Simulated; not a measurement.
## VSi2P4 under Y2CF2 MXene, AB: dipole of the cell against applied field, fitted and tested on a withheld row

System: VSi2P4 under Y2CF2 MXene, AB, 4 P, 2 Si, 1 V, 2 F, 2 Y and 1 C in the cell. Cell as run: a = 3.460, b = 3.460, c = 34.551 Å, angles 90.0, 90.0, 120.0°, 12 atoms. From the study “Stack of VSi2P4 under Y2CF2 MXene, shifted by a third of the diagonal in a perpendicular field”.

Method: plane-wave DFT, LDA, built-in PAW; response to a field along the normal, atoms held. The program's warnings: vacuum below Fermi and xc potential rough in thin density. There is no gap over 0.03 eV, with or without the field. The first relaxation ran with spin and lost its moment, and the later runs have none; other magnetic states were not tried. Spin-orbit coupling is left out. The outer anions sit over the metal atoms, one of several polytypes of such layers and not the lowest for every compound.

Computed values, one withheld:

```csv
applied field (V/Å),dipole of the cell (e·Å)
-0.05,0.0276
0,0.0781
0.05,0.1286
0.1,0.1790
0.2,?
0.3,0.3810
```

Fit the rows given and predict the dipole of the cell at applied field = 0.2 V/Å.

**Law.** In a weak field the induced dipole is proportional to the field, so the points should lie on a straight line whose intercept is the permanent dipole. In symbols, p = c0 + c1 F, with dipole of the cell in e·Å.

**Fit.** Least squares on 5 rows: the means are 0.08 for F and 0.15886 for the value; the sums about the means are Sxx = 0.073 and Sxy = 0.073706. So c1 = Sxy/Sxx = 1.00967 and c0 = 0.15886 − c1 × 0.08 = 0.078086.

```csv
applied field (V/Å),computed,fit,computed − fit
-0.05,0.0276,0.02760,0.00000
0,0.0781,0.07809,0.00001
0.05,0.1286,0.12857,0.00003
0.1,0.1790,0.17905,-0.00005
0.3,0.3810,0.38099,0.00001
```

The slope, 1.01 e Å²/V, is the response of the cell; times 14.40 eV Å it is a polarisability volume α of 14.5 Å³. Over the cell's area of 10.37 Å², 4πα/A = 17.6 Å, which in a slab model is d (1 − 1/ε).

**Prediction.** At applied field = 0.2 V/Å the law predicts 0.28002 e·Å. The computed value is 0.2800 e·Å, within one unit of its last digit of the prediction. The row lies between fitted rows, so this is an interpolation. The miss is of the size of the rounding of the printed values.

Wall times in the study that this comes from, which may hold more runs than are used here (LDA, Y2VSi2P4CF2, 12 atoms, k-mesh 18×18×1, cutoff 420 eV), all on 4 threads of Arm Neoverse V1, shared host:

| run | runs | wall time |
| --- | --- | --- |
| SCF, bands and DOS | 2 | 88 to 96 s each |
| SCF and bands | 4 | 67 to 68 s each |

[Logs are printed without paths, hosts, clocks, repeated set-up lines and the standing remarks that a program may print on its own settings, such as how far it seeks lower states.]

[Hosts, paths, dates, database ids (printed as entryN), source tags and the programs' standing remarks are cut or masked in the printed files.]

[Maps of the electrostatic potential energy from the program leave out the sawtooth potential of an applied field or a dipole correction, so their vacuum need not be flat; planar profiles and work functions include it.]
